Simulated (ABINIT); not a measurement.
Computed results, one entry a study.

**SiPbS3 (Pm-3m): phonons by linear response**

It takes space group Pm-3m (No. 221, cubic). Conventional cell: a = 4.586 Å, b = 4.586 Å, c = 4.586 Å, α = 90.00°, β = 90.00°, γ = 90.00°. Nearest to Pb lie 12 S at 3.24 Å. Si has 6 S at 2.29 Å nearest. Nearest to S lie 2 Si at 2.29 Å and 4 Pb at 3.24 Å. Farther neighbours and most contacts between anions are not listed.

```
method                                                             : DFT PBEsol, scalar-relativistic, plane waves, PseudoDojo norm-conserving pseudopotentials
program                                                            : ABINIT 10.8.3
settings of one run                                                : cutoff 25.5 Ha, 6×6×6 k-mesh, nonlocal form spherical harmonics, Gaussian occupations, smearing width 0.01 Ha, tolvrs 1.00e-10, 2×2×2 q-mesh
notes                                                              : The structure was built from a prototype and need not be the compound’s stable phase. The program’s warnings: ASR/=0 not allowed with q/=0 => ASR reset to 0 locally 
. The most unstable solved mode lies at q = (0.5, 0.5, 0), on the zone boundary, so the distortion that it points to doubles the cell. These are harmonic frequencies at zero temperature: anharmonic shifts and linewidths and thermal expansion are left out. Spin-orbit coupling is left out, which can matter for the heavy elements here. In a metal the frequencies hang on the k mesh and the smearing, most of all near Kohn anomalies.
space group after relaxation                                       : Pm-3m
volume per atom                                                    : 19.3 Å³
highest optical zone-centre mode (no LO-TO term)                   : 304.0 cm⁻¹
lowest optical zone-centre mode                                    : -146.8 cm⁻¹
q mesh                                                             : 2×2×2
lowest mode on the q mesh (acoustic ones at the zone centre apart) : -192.6 cm⁻¹
imaginary modes on the q mesh                                      : yes
```

SiPbS3 (Pm-3m) is unstable: a mode solved on the 2×2×2 mesh is imaginary, 193i cm⁻¹; its spectrum reaches 368 cm⁻¹. At the PBEsol level the optical modes of SiPbS3 (Pm-3m) at the zone centre run from 147i to 304 cm⁻¹, so the structure is a saddle point, with 9 modes beyond 10i cm⁻¹ there.

Wall times in the study that this comes from, which may hold more runs than are used here (ABINIT, PBEsol, SiPbS3, 5 atoms), on shared hosts:

| run | k-mesh | cutoff | q-mesh | hardware | runs | wall time |
| --- | --- | --- | --- | --- | --- | --- |
| single point | 4×4×4 | 25.5 Ha | – | 4 MPI ranks of Arm Neoverse V1 | 1 | 12 s |
| relax cell and atoms | 4×4×4 | 26 Ha | – | 4 MPI ranks of Arm Neoverse V1 | 2 | 21 to 83 s each |
| relax cell and atoms | 6×6×6 | 32 Ha | – | 4 MPI ranks of Arm Neoverse V1 | 1 | 2.3 min |
| single point | 6×6×6 | 25.5 Ha | – | 4 MPI ranks of Arm Neoverse V1 | 1 | 29 s |
| zone-centre linear response | 6×6×6 | 25.5 Ha | – | 4 MPI ranks of Arm Neoverse V1 | 1 | 3.6 min |
| zone-centre analysis | 6×6×6 | 25.5 Ha | – | 1 thread of Arm Neoverse V1 | 1 | 0.51 s |
| phonons by linear response | 6×6×6 | 25.5 Ha | 2×2×2 | 4 MPI ranks of Arm Neoverse V1 | 1 | 60 min |
| phonon dispersion | 6×6×6 | 25.5 Ha | 2×2×2 | 1 thread of Arm Neoverse V1 | 1 | 0.55 s |
| phonon density of states | 6×6×6 | 25.5 Ha | 2×2×2 | 1 thread of Arm Neoverse V1 | 1 | 0.92 s |

Each time is that of one step. Some steps read the files of earlier runs, which need not all be listed here.

[Host names and launcher messages were left out of these logs when they were recorded.]

[Logs are printed without paths, hosts, clocks, repeated set-up lines and the standing remarks that a program may print on its own settings, such as how far it seeks lower states.]

[Hosts, paths, dates, database ids (printed as entryN), source tags and the programs' standing remarks are cut or masked in the printed files.]
